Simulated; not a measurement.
**FeCo/AlN/Ag: conductance against the thickness of the layer**

Aim: the conductance of FeCo/AlN/Ag junctions as the barrier thickens. The lower electrode is FeCo B2(001), the upper one Ag fcc(001); the barrier is AlN rock salt(001) (non-polar). In the first transport cell, after relaxation, the nearest pair of electrode and barrier is Co–N at 2.04 Å, along the normal, at the lower face and Ag–N at 2.59 Å, along the normal, at the upper one. All share a net of side 2.859 Å, which strains the lower electrode by +0.7 %, the upper one by -2.6 % and the barrier by -0.7 %, against typed lattice constants near PBE's. The first steps treat the bulk electrodes alone.

Calculated with an electronic-structure code; PBE DFT, plane waves, PAW files, in the first sound run; inputs show where later runs differ.

The structure was built from a prototype and need not be the compound's stable phase.

## 1. The structure

It takes space group P4/mmm (No. 123, tetragonal). Conventional cell: a = 2.859 Å, b = 2.859 Å, c = 2.827 Å, α = 90.00°, β = 90.00°, γ = 90.00°. Nearest to Fe lie 8 Co at 2.47 Å. Co has 8 Fe at 2.47 Å nearest. Farther neighbours are not listed.

## 2. The strained electrode, electrode FeCo B2(001), k-mesh 12×12×11

The electrode is held to the junction's net and relaxed along the normal; its spacing is used for the ideal lead layers.

File input.yaml:

```yaml
crystal:
  lattice:
    - [2.859, 0.0, 0.0]
    - [0.0, 2.859, 0.0]
    - [0.0, 0.0, 2.8267]
  atoms:
    - { symbol: Fe, position: [0.0, 0.0, 0.0], spin: 2.4 }
    - { symbol: Co, position: [0.5, 0.5, 0.5], spin: 1.7 }
magnetization:
  spin_polarized: true
kpoints:
  mp_grid: { grid: [12, 12, 11] }
scf:
  occupations: { method: fermi_dirac, width: 0.1 }
  max_iter: 150
hamiltonian:
  xc: pbe
relax:
  f_tol: 0.01
  max_steps: 40
  cell: { fix: [a, b, angles] }
```

Command:

```bash
$ dft run input.yaml --threads 4 --pin off --max-ram 10240MiB --backend cpu --events-out ev --progress --plain --runs-dir out
```

Numbers of over 12 decimals in the logs are rounded to 6 here.

Output:

```text
Engine: dft, aarch64-unknown-linux-gnu
Pseudopotentials: kind: paw
Pseudopotential: Fe, paw, valence charge 16, recommended cutoff 420 eV (normal), Fe.paw
Pseudopotential: Co, paw, valence charge 17, recommended cutoff 420 eV (normal), Co.paw
Functional definition: PBE
  parameter kappa = 0.804
  parameter beta = 0.066725
  exchange = pbe_x(kappa = kappa, mu = beta*pi^2/3)
  correlation = pbe_c(beta = beta)
Crystal: 2 atoms, lattice volume = 23.105 Å³
Basis set: ecut = 420 eV, 461 PW (Γ), exchange–correlation on 40×40×40 points (8 copies of the dense FFT grid, shifted against one another)
Bands: 23, of which v1, the nominal top of the filled ones, is band 17 counted from 1 (16 counted from 0)
Symmetry: 16 space group operations
Space group: P4/mmm (ITA 123), of the structure as read, at distance tolerance 2.8e-5 Å
Magnetic group: BNS 123.339 (UNI 999), of the structure as read, at distance tolerance 2.8e-5 Å
k-points: 168 of 1584
Non-local potential: Fe, projectors of the file, l = 0: 3, l = 1: 2, l = 2: 3, l = 3: 1
Non-local potential: Co, projectors of the file, l = 0: 3, l = 1: 2, l = 2: 3, l = 3: 1
PAW form: soft (Blöchl's): semilocal exchange-correlation on the pseudo side does not see the compensation charge
PAW one-centre angular grid: Fe, 590 points (default); XC on 64 Gauss nodes
PAW one-centre angular grid: Co, 590 points (default); XC on 64 Gauss nodes
Initial density: superposition of atomic densities (chi_scale 0.1, normalization cell)
Starting moments: Σ|m| = 4.1 μB on 2 of 2 sites
Initial wavefunctions: pseudopotential atomic-orbital guess
Functional: x = pbe(κ = 0.804, μ = 0.219515), c = pbe(β = 0.066725)
SCF iter   1: F=—  HF=-9606.278070 eV  |F-HF|=—  |Δ(HF+E_count)|=         —  Δρ=1.09e-1 (↑1.84e-2 ↓1.09e-1)  dr2=2.11e0  dr2_m=5.03e-1  M=4.248 μB ∫|m|=4.308 μB  β_m=0.30  ethr=3.10e-3  ⟨swp⟩=4.5  Hψ=27944  notcnv=0
Mixer restart at iter 1: flushing history
preconditioner: auto → none  [metal: Δε(μ)=0.003 eV  Ē_g=8.420 eV  σ=0.100 eV  W_gap=0.01  n_scr=6 (ndim 8)  ℏωp=31.9 eV  f_vac=0.000  D(μ)=2.27/eV (n_scr^D=26)  sad-step TF]
SCF iter   2: F=—  HF=-9605.660983 eV  |F-HF|=—  |Δ(HF+E_count)|=   6.17e-1  Δρ=6.28e-2 (↑3.17e-2 ↓6.28e-2)  dr2=2.13e-1  dr2_m=4.52e-1  M=4.359 μB ∫|m|=4.451 μB  β_m=0.45  ethr=3.10e-3  ⟨swp⟩=2.4  Hψ=13975  notcnv=0  defer=36
SCF iter   3: F=—  HF=-9606.437761 eV  |F-HF|=—  |Δ(HF+E_count)|=         —  Δρ=4.39e-2 (↑4.39e-2 ↓4.27e-2)  dr2=5.04e-2  dr2_m=3.77e-1  M=4.593 μB ∫|m|=4.768 μB  β_m=0.45  ethr=6.47e-4  ⟨swp⟩=2.2  Hψ=12493  notcnv=0  defer=36
Mixer restart at iter 3: flushing history
SCF iter   4: F=—  HF=-9606.614133 eV  |F-HF|=—  |Δ(HF+E_count)|=   1.76e-1  Δρ=3.15e-2 (↑2.99e-2 ↓3.15e-2)  dr2=2.06e-1  dr2_m=1.32e-1  M=4.565 μB ∫|m|=4.768 μB  β_m=0.58  ethr=1.53e-4  ⟨swp⟩=2.1  Hψ=15414  notcnv=0  defer=37
SCF iter   5: F=—  HF=-9606.838949 eV  |F-HF|=—  |Δ(HF+E_count)|=   2.25e-1  Δρ=4.00e-2 (↑3.14e-2 ↓4.00e-2)  dr2=7.89e-1  dr2_m=2.87e-2  M=4.536 μB ∫|m|=4.777 μB  β_m=0.45  ethr=1.53e-4  ⟨swp⟩=3.1  Hψ=17839  notcnv=0  defer=39
SCF iter   6: F=—  HF=-9606.788995 eV  |F-HF|=—  |Δ(HF+E_count)|=   5.00e-2  Δρ=5.54e-3 (↑1.81e-3 ↓5.54e-3)  dr2=7.94e-3  dr2_m=1.39e-3  M=4.523 μB ∫|m|=4.780 μB  β_m=0.51  ethr=1.53e-4  ⟨swp⟩=2.3  Hψ=17350  notcnv=0  defer=40
SCF iter   7: F=—  HF=-9606.790549 eV  |F-HF|=—  |Δ(HF+E_count)|=   1.55e-3  Δρ=3.51e-3 (↑3.45e-3 ↓3.51e-3)  dr2=5.85e-3  dr2_m=5.18e-4  M=4.518 μB ∫|m|=4.783 μB  β_m=0.46  ethr=2.41e-5  ⟨swp⟩=2.4  Hψ=13744  notcnv=0  defer=40
SCF iter   8: F=—  HF=-9606.791049 eV  |F-HF|=—  |Δ(HF+E_count)|=   5.00e-4  Δρ=4.09e-4 (↑2.32e-4 ↓4.09e-4)  dr2=9.79e-6  dr2_m=2.02e-5  M=4.514 μB ∫|m|=4.784 μB  β_m=0.73  ethr=1.77e-5  ⟨swp⟩=2.0  Hψ=10065  notcnv=0  defer=40
SCF iter   9: F=—  HF=-9606.791073 eV  |F-HF|=—  |Δ(HF+E_count)|=   2.42e-5  Δρ=2.20e-4 (↑1.36e-4 ↓2.20e-4)  dr2=2.89e-6  dr2_m=6.37e-6  M=4.514 μB ∫|m|=4.784 μB  β_m=0.86  ethr=2.97e-8  ⟨swp⟩=2.1  Hψ=13497  notcnv=0  defer=40
SCF iter  10: F=—  HF=-9606.791080 eV  |F-HF|=—  |Δ(HF+E_count)|=   6.90e-6  Δρ=9.17e-5 (↑9.17e-5 ↓5.25e-5)  dr2=1.45e-6  dr2_m=6.62e-7  M=4.513 μB ∫|m|=4.784 μB  β_m=0.79  ethr=8.76e-9  ⟨swp⟩=2.0  Hψ=12511  notcnv=0  defer=40
SCF iter  11: F=—  HF=-9606.791081 eV  |F-HF|=—  |Δ(HF+E_count)|=   6.25e-7  Δρ=9.92e-6 (↑8.58e-6 ↓9.92e-6)  dr2=3.81e-8  dr2_m=7.29e-9  M=4.513 μB ∫|m|=4.784 μB  β_m=0.90  ethr=4.39e-9  ⟨swp⟩=2.3  Hψ=10543  notcnv=0  defer=40
SCF iter  12: F=-9606.791081 eV  HF=-9606.791081 eV  |F-HF|=4.89e-9  |Δ(HF+E_count)|=   1.87e-8  Δρ=3.88e-6 (↑1.94e-6 ↓3.88e-6)  dr2=5.74e-9  dr2_m=4.64e-10  M=4.513 μB ∫|m|=4.784 μB  ethr=1.16e-10  ⟨swp⟩=2.2  Hψ=22872  notcnv=0
SCF 1 converged in 12 iterations: F = -9606.791081 eV  dr2 = 5.74e-9
  greatest PAW one-centre occupation: 1.002 electrons in one spin orbital (limit 2), on the Fe atom at site 0 (counted from 0), in its partial waves of l = 1
relax step   1: F+E_penalty+E_count = -9606.79108100 eV  Δ(F+E_penalty+E_count) = +0.000e0 eV  max|allowed force component| = 5.522e-29 eV/Å  Δτ_max = 0.0000 Å  P = -0.747 GPa  Ω = 23.105 Å³  fix = [a, b, alpha, beta, gamma]  reactions: a -1.074, b -1.074 GPa  (12 SCF iters, dr2 threshold 1.00e-7 eV, accepted)
Crystal: 2 atoms, lattice volume = 23.101 Å³
Initial density: handed on by an earlier stage of this run
Starting moments: Σ|m| = 4.1 μB on 2 of 2 sites; this step starts from the density that it was given
Initial wavefunctions: those handed on with the density
iter 1 solved again at ethr=1.80e-9 eV; its pass at ethr=3.10e-3 eV (dr2=5.92e-7 eV) is discarded
SCF iter   1: F=—  HF=-9606.791087 eV  |F-HF|=—  |Δ(HF+E_count)|=         —  Δρ=4.46e-5 (↑4.46e-5 ↓3.22e-5)  dr2=7.10e-7  dr2_m=6.68e-8  M=4.513 μB ∫|m|=4.784 μB  β_m=0.65  ethr=1.80e-9  ⟨swp⟩=2.0  Hψ=36137  notcnv=0
preconditioner: auto → none  [metal: Δε(μ)=0.020 eV  Ē_g=8.923 eV  σ=0.100 eV  W_gap=0.05  n_scr=0 (ndim 8)  ℏωp=31.9 eV  f_vac=0.000  D(μ)=1.30/eV (n_scr^D=18)]
SCF iter   2: F=—  HF=-9606.791087 eV  |F-HF|=—  |Δ(HF+E_count)|=   3.91e-8  Δρ=4.74e-5 (↑4.74e-5 ↓3.87e-5)  dr2=8.63e-7  dr2_m=9.50e-9  M=4.513 μB ∫|m|=4.784 μB  β_m=0.30  ethr=1.80e-9  ⟨swp⟩=2.0  Hψ=13735  notcnv=0
SCF iter   3: F=—  HF=-9606.791087 eV  |F-HF|=—  |Δ(HF+E_count)|=   2.12e-7  Δρ=1.12e-5 (↑5.18e-6 ↓1.12e-5)  dr2=6.70e-9  dr2_m=1.04e-8  M=4.513 μB ∫|m|=4.784 μB  β_m=0.57  ethr=1.80e-9  ⟨swp⟩=2.6  Hψ=13487  notcnv=0
SCF iter   4: F=—  HF=-9606.791087 eV  |F-HF|=—  |Δ(HF+E_count)|=   1.15e-7  Δρ=7.43e-6 (↑7.43e-6 ↓7.02e-6)  dr2=1.98e-8  dr2_m=3.71e-9  M=4.513 μB ∫|m|=4.784 μB  β_m=0.54  ethr=2.03e-11  ⟨swp⟩=2.0  Hψ=13562  notcnv=0
SCF iter   5: F=—  HF=-9606.791087 eV  |F-HF|=—  |Δ(HF+E_count)|=   1.93e-8  Δρ=4.43e-6 (↑1.91e-6 ↓4.43e-6)  dr2=4.16e-9  dr2_m=1.32e-9  M=4.513 μB ∫|m|=4.784 μB  β_m=0.72  ethr=2.03e-11  ⟨swp⟩=2.0  Hψ=13667  notcnv=0
SCF iter   6: F=-9606.791087 eV  HF=-9606.791087 eV  |F-HF|=1.11e-8  |Δ(HF+E_count)|=   1.87e-8  Δρ=6.02e-6 (↑1.40e-6 ↓6.02e-6)  dr2=1.21e-8  dr2_m=1.20e-9  M=4.513 μB ∫|m|=4.784 μB  ethr=1.26e-11  ⟨swp⟩=1.9  Hψ=24419  notcnv=0
SCF 2 converged in 6 iterations: F = -9606.791087 eV  dr2 = 1.21e-8
relax step   2: F+E_penalty+E_count = -9606.79108709 eV  Δ(F+E_penalty+E_count) = -6.091e-6 eV  max|allowed force component| = 9.466e-30 eV/Å  Δτ_max = 0.0000 Å  P = -0.710 GPa  Ω = 23.101 Å³  energy of the carried Pulay correction = +4.139e-6 eV  fix = [a, b, alpha, beta, gamma]  reactions: a -1.043, b -1.043 GPa  (6 SCF iters, dr2 threshold 2.22e-8 eV, accepted)
Initial wavefunctions: pseudopotential atomic-orbital guess (no wavefunctions were taken with the density)
iter 1 solved again at ethr=3.01e-9 eV; its pass at ethr=3.10e-3 eV (dr2=9.93e-7 eV) is discarded
SCF iter   1: F=—  HF=-9606.791085 eV  |F-HF|=—  |Δ(HF+E_count)|=         —  Δρ=1.17e-6 (↑7.23e-7 ↓1.17e-6)  dr2=1.18e-10  dr2_m=1.35e-10  M=4.513 μB ∫|m|=4.784 μB  β_m=0.65  ethr=3.01e-9  ⟨swp⟩=4.0  Hψ=54494  notcnv=0
SCF iter   2: F=—  HF=-9606.791085 eV  |F-HF|=—  |Δ(HF+E_count)|=  7.19e-10  Δρ=1.03e-6 (↑1.03e-6 ↓3.83e-7)  dr2=1.07e-10  dr2_m=7.79e-11  M=4.513 μB ∫|m|=4.784 μB  β_m=0.46  ethr=1.00e-12  ⟨swp⟩=2.7  Hψ=15096  notcnv=0
SCF iter   3: F=—  HF=-9606.791085 eV  |F-HF|=—  |Δ(HF+E_count)|=  5.82e-11  Δρ=5.07e-7 (↑2.25e-7 ↓5.07e-7)  dr2=2.67e-11  dr2_m=2.36e-11  M=4.513 μB ∫|m|=4.784 μB  β_m=0.54  ethr=1.00e-12  ⟨swp⟩=2.3  Hψ=11335  notcnv=0
SCF iter   4: F=—  HF=-9606.791085 eV  |F-HF|=—  |Δ(HF+E_count)|=  7.64e-11  Δρ=2.79e-7 (↑1.83e-7 ↓2.79e-7)  dr2=5.13e-12  dr2_m=9.42e-12  M=4.513 μB ∫|m|=4.784 μB  β_m=0.77  ethr=1.00e-12  ⟨swp⟩=1.1  Hψ=7822  notcnv=0
SCF iter   5: F=—  HF=-9606.791085 eV  |F-HF|=—  |Δ(HF+E_count)|=  4.55e-11  Δρ=3.24e-7 (↑3.24e-7 ↓2.41e-7)  dr2=3.70e-11  dr2_m=2.34e-12  M=4.513 μB ∫|m|=4.784 μB  β_m=0.55  ethr=1.00e-12  ⟨swp⟩=1.5  Hψ=8966  notcnv=0  recentre
SCF iter   6: F=—  HF=-9606.791085 eV  |F-HF|=—  |Δ(HF+E_count)|=  5.46e-12  Δρ=7.45e-8 (↑7.45e-8 ↓7.25e-8)  dr2=3.51e-13  dr2_m=9.99e-13  M=4.513 μB ∫|m|=4.784 μB  β_m=0.71  ethr=1.00e-12  ⟨swp⟩=1.0  Hψ=7746  notcnv=0
SCF iter   7: F=-9606.791085 eV  HF=-9606.791085 eV  |F-HF|=0.00e0  |Δ(HF+E_count)|=  3.64e-12  Δρ=5.24e-8 (↑1.83e-8 ↓5.24e-8)  dr2=4.75e-13  dr2_m=2.35e-13  M=4.513 μB ∫|m|=4.784 μB  ethr=1.00e-12  ⟨swp⟩=3.7  Hψ=29073  notcnv=0
SCF 3 converged in 7 iterations: F = -9606.791085 eV  dr2 = 4.75e-13
relax step   3: F+E_penalty+E_count = -9606.79108467 eV  Δ(F+E_penalty+E_count) = +2.418e-6 eV  max|allowed force component| = 7.297e-30 eV/Å  Δτ_max = 0.0000 Å  P = -0.710 GPa  Ω = 23.101 Å³  fix = [a, b, alpha, beta, gamma]  reactions: a -1.044, b -1.044 GPa  stress off target by 4.35e-2 GPa on what of the cell is left free  SCF on the basis re-selected at this cell (its energy is not comparable with the rows above)  (7 SCF iters)
basis re-selected at this cell: Δ(F+E_penalty+E_count) = +2.418e-6 eV, ΔP = -0.000 GPa vs the last step (what re-selecting the basis moved, of the pressure what is left beyond the Pulay correction that the steps carried, after the strain that the cell walked since its last selection, with what the two solves' SCF thresholds leave and, on support functions, any second-order correction that the steps lacked; it is no m [...]
SCF converged after 7 iterations
Magnetization: 4.5127 μB (18.7563 up, 14.2437 down)
Absolute magnetization: 4.7842 μB (∫|ρ↑−ρ↓|, with the PAW one-centre terms)
Spin contamination: 0.0829 ħ² per cell (⟨S²⟩ above its minimum at these occupations)
Per-site moments (μB) at R_I (Å): [(2.797435, 1.017438), (1.822730, 1.017438)]
Free energy (F): -9606.791085 eV
Harris-Foulkes:  -9606.791085 eV  (|F-HF|=0.00e0)
Internal energy: -9606.746455 eV  (E = F + TS)
E sigma→0 (E₀):  -9606.768770 eV
Entropy (-TS):   -0.044630 eV (-22.315 meV/atom)
Fermi energy:    18.249907 eV
--- Per-component energies (eV) ---
  E_band       = -483.023783
  E_kinetic    = 800.576538
  E_local      = -5009.186595  (includes V_loc(G=0)·N_el)
  E_nonlocal   = 674.713733
  E_hartree    = 2097.532242
  E_xc         = -276.002533
  E_vxc        = -355.769232  (∫ρ·V_xc dr)
  E_paw        = -2882.384167  (= ΣΔE_a)
  E_vpaw       = -788.423532  (= ΣTr[D̂ρ^β])
  E_aug_tail   = 0.000794  (compensation charges beyond the density's cutoff)
  E_ewald      = -5011.996468
  E_smearing   = -0.044630  (= −TS)
  E_closure    = 0.000000  (closes the sum)
  Σ components = -9606.791085   (vs F -9606.791085, Δ=0.00e0)
--- Forces (eV/Å), atoms counted from 1 ---
  atom   1  Fe    -0.00000000    -0.00000000     0.00000000
  atom   2  Co     0.00000000    -0.00000000     0.00000000
  max |Σ_I F_I| component: 1.30e-29 eV/Å
--- Stress (GPa, compression-positive) ---
       -1.043680       0.000000       0.000000
        0.000000      -1.043680       0.000000
        0.000000       0.000000      -0.043515
  P = ⅓ Tr σ = -0.7103 GPa (-7.103 kbar)
--- Relaxed structure (2 steps of the walk, 2 accepted, 1 SCFs on fresh bases) ---
  F+E_penalty+E_count = -9606.79108467 eV   max|allowed force component| = 7.297e-30 eV/Å   (the final SCF, on the basis selected at the relaxed cell)
  cell:  # Å, volume = 23.1005 Å³
    - [2.859, 0.0, 0.0]
    - [0.0, 2.859, 0.0]
    - [0.0, 0.0, 2.826140]
  atoms:
    - { symbol: Fe, position: [0, 0, 0.0] }
    - { symbol: Co, position: [0.5, 0.5, 0.500000] }
```

The job ended after 9.9 s (4 threads of Arm Neoverse V1, shared host; peak memory 0.45 GiB; 36 s of CPU time).

Little changed from the start: no atom moved by 0.005 Å and no cell edge by 0.1 %.

Numbers from this step:

| Quantity | Value |
| --- | --- |
| free energy | -9606.7911 eV |
| Fermi energy | 18.25 eV |
| magnetization | 4.513 μB |
| absolute magnetization | 4.784 μB |
| pressure | -0.7103 GPa |

## 3. Layer spacing of the electrode, electrode Ag fcc(001), k-mesh 12×12×7

System of this step: Ag. Symmetry: I4/mmm, No. 139, tetragonal system. Conventional cell: a = 2.859 Å, b = 2.859 Å, c = 4.225 Å, α = 90.00°, β = 90.00°, γ = 90.00°. Nearest to Ag lie 12 Ag at 2.86 to 2.92 Å.

The electrode is held to the junction's net and relaxed along the normal; its spacing is used for the ideal lead layers.

input.yaml, the sections that differ from step 2:

```yaml
crystal:
  lattice:
    - [2.859, 0.0, 0.0]
    - [0.0, 2.859, 0.0]
    - [0.0, 0.0, 4.2247343976]
  atoms:
    - { symbol: Ag, position: [0.0, 0.0, 0.0] }
    - { symbol: Ag, position: [0.5, 0.5, 0.5] }
kpoints:
  mp_grid: { grid: [12, 12, 7] }
# scf, hamiltonian, relax: as in step 2
# magnetization: removed
```

Output:

```text
[...]
Crystal: 2 atoms, lattice volume = 34.532 Å³
Basis set: ecut = 420 eV, 675 PW (Γ), exchange–correlation on 40×40×60 points (8 copies of the dense FFT grid, shifted against one another)
Bands: 23, of which v1, the nominal top of the filled ones, is band 19 counted from 1 (18 counted from 0)
Symmetry: 32 space group operations
[...]
k-points: 112 of 1008
[...]
SCF iter   1: F=—  HF=-15181.094564 eV  |F-HF|=—  |Δ(HF+E_count)|=         —  Δρ=8.48e-4  dr2=4.85e-5  ethr=1.77e-3  ⟨swp⟩=4.6  Hψ=9382  notcnv=0
[...]
SCF iter   6: F=-15181.095430 eV  HF=-15181.095430 eV  |F-HF|=1.27e-10  |Δ(HF+E_count)|=  4.95e-10  Δρ=1.04e-6  dr2=2.60e-10  ethr=1.80e-11  ⟨swp⟩=1.7  Hψ=7603  notcnv=0
SCF 1 converged in 6 iterations: F = -15181.095430 eV  dr2 = 2.60e-10
[...]
relax step   1: F+E_penalty+E_count = -15181.09542975 eV  Δ(F+E_penalty+E_count) = +0.000e0 eV  max|allowed force component| = 9.023e-30 eV/Å  Δτ_max = 0.0000 Å  P = +3.408 GPa  Ω = 34.532 Å³  fix = [a, b, alpha, beta, gamma]  reactions: a +4.279, b +4.279 GPa  (6 SCF iters, dr2 threshold 1.00e-7 eV, accepted)
Crystal: 2 atoms, lattice volume = 35.069 Å³
Basis set: ecut = 420 eV, 683 PW (Γ), exchange–correlation on 40×40×60 points (8 copies of the dense FFT grid, shifted against one another)
[...]
SCF iter   5: F=-15181.097450 eV  HF=-15181.097450 eV  |F-HF|=1.10e-8  |Δ(HF+E_count)|=   2.00e-7  Δρ=1.19e-5  dr2=4.35e-8  ethr=5.26e-10  ⟨swp⟩=4.0  Hψ=8374  notcnv=0
SCF 2 converged in 5 iterations: F = -15181.097450 eV  dr2 = 4.35e-8
relax step   2: F+E_penalty+E_count = -15181.09744954 eV  Δ(F+E_penalty+E_count) = -2.020e-3 eV  max|allowed force component| = 9.762e-30 eV/Å  Δτ_max = 0.0000 Å  P = +1.859 GPa  Ω = 35.069 Å³  energy of the carried Pulay correction = -2.233e-4 eV  fix = [a, b, alpha, beta, gamma]  reactions: a +2.928, b +2.928 GPa  (5 SCF iters, dr2 threshold 2.00e-7 eV, accepted)
Crystal: 2 atoms, lattice volume = 34.992 Å³
[...]
SCF iter   4: F=-15181.097552 eV  HF=-15181.097552 eV  |F-HF|=1.76e-9  |Δ(HF+E_count)|=   6.47e-9  Δρ=6.90e-6  dr2=8.49e-9  ethr=5.09e-10  ⟨swp⟩=4.0  Hψ=8141  notcnv=0
SCF 3 converged in 4 iterations: F = -15181.097552 eV  dr2 = 8.49e-9
relax step   3: F+E_penalty+E_count = -15181.09755230 eV  Δ(F+E_penalty+E_count) = -1.028e-4 eV  max|allowed force component| = 7.420e-30 eV/Å  Δτ_max = 0.0000 Å  P = +2.069 GPa  Ω = 34.992 Å³  energy of the carried Pulay correction = -1.916e-4 eV  fix = [a, b, alpha, beta, gamma]  reactions: a +3.112, b +3.112 GPa  (4 SCF iters, dr2 threshold 1.93e-7 eV, accepted)
[...]
SCF iter   5: F=-15181.097736 eV  HF=-15181.097736 eV  |F-HF|=5.46e-12  |Δ(HF+E_count)|=  8.00e-11  Δρ=1.65e-7  dr2=7.37e-12  ethr=1.00e-12  ⟨swp⟩=5.0  Hψ=10612  notcnv=0
SCF 4 converged in 5 iterations: F = -15181.097736 eV  dr2 = 7.37e-12
relax step   4: F+E_penalty+E_count = -15181.09773552 eV  Δ(F+E_penalty+E_count) = -1.832e-4 eV  max|allowed force component| = 1.352e-29 eV/Å  Δτ_max = 0.0000 Å  P = +2.064 GPa  Ω = 34.992 Å³  fix = [a, b, alpha, beta, gamma]  reactions: a +3.109, b +3.109 GPa  stress off target by 2.61e-2 GPa on what of the cell is left free  SCF on the basis re-selected at this cell (its energy is not comparable with the rows above)  (5 SCF iters)
basis re-selected at this cell: Δ(F+E_penalty+E_count) = -1.832e-4 eV, ΔP = -0.005 GPa vs the last step (what re-selecting the basis moved, of the pressure what is left beyond the Pulay correction that the steps carried, after the strain that the cell walked since its last selection, with what the two solves' SCF thresholds leave and, on support functions, any second-order correction that the steps lacked; it is no m [...]
SCF converged after 5 iterations
Free energy (F): -15181.097736 eV
[...]
Internal energy: -15181.077342 eV  (E = F + TS)
E sigma→0 (E₀):  -15181.087539 eV
Entropy (-TS):   -0.020394 eV (-10.197 meV/atom)
Fermi energy:    16.789532 eV
[...]
--- Stress (GPa, compression-positive) ---
        3.108752       0.000000       0.000000
        0.000000       3.108752       0.000000
        0.000000       0.000000      -0.026080
  P = ⅓ Tr σ = 2.0638 GPa (20.638 kbar)
--- Relaxed structure (3 steps of the walk, 3 accepted, 1 SCFs on fresh bases) ---
[...]
cell:  # Å, volume = 34.9918 Å³
    - [2.859, 0, 0.0]
    - [0, 2.859, 0.0]
    - [0.0, 0.0, 4.280933]
  atoms:
    - { symbol: Ag, position: [0.0, 0.0, 0.0] }
    - { symbol: Ag, position: [0.5, 0.5, 0.5] }
```

Wall time 3.5 s (4 threads); peak memory 0.37 GiB; 13 s of CPU time.

Step by step:

| step | energy less that of the first step (eV) | largest force component (eV/Å) | pressure (GPa) | volume (Å³) |
| --- | --- | --- | --- | --- |
| 1 | 0.0000 | 0.0000 | 3.41 | 34.53 |
| 2 | -0.0020 | 0.0000 | 1.86 | 35.07 |
| 3 | -0.0021 | 0.0000 | 2.07 | 34.99 |
| 4* | -0.0023 | 0.0000 | 2.06 | 34.99 |

Relaxation steps marked * repeat the geometry before them on a plane-wave basis chosen anew for their cell, so energy and pressure can jump there.

The run keeps the 32 symmetry operations that it works with, so distortions that break them were not tested.

| conventional cell, symmetrised | before | after | change |
| --- | --- | --- | --- |
| a (Å) | 2.859 | 2.859 | +0.0 % |
| b (Å) | 2.859 | 2.859 | +0.0 % |
| c (Å) | 4.225 | 4.281 | +1.3 % |
| volume (Å³/atom) | 17.27 | 17.50 | +1.3 % |

The relaxed structure:

```xyz
2
Lattice="2.8590 0.0000 0.0000 0.0000 2.8590 0.0000 0.0000 0.0000 4.2809" Properties=species:S:1:pos:R:3 pbc="T T T"
Ag    0.0000    0.0000    0.0000
Ag    1.4295    1.4295    2.1405
```

This step gave:

- free energy: -15181.0977 eV
- Fermi energy: 16.79 eV
- pressure: 2.064 GPa

The cell grew by 1.3 % in volume.

[end of part 1 of 7]

[Logs are printed without paths, hosts, clocks, repeated set-up lines and the standing remarks that a program may print on its own settings, such as how far it seeks lower states.]

[Hosts, paths, dates, database ids (printed as entryN), source tags and the programs' standing remarks are cut or masked in the printed files.]
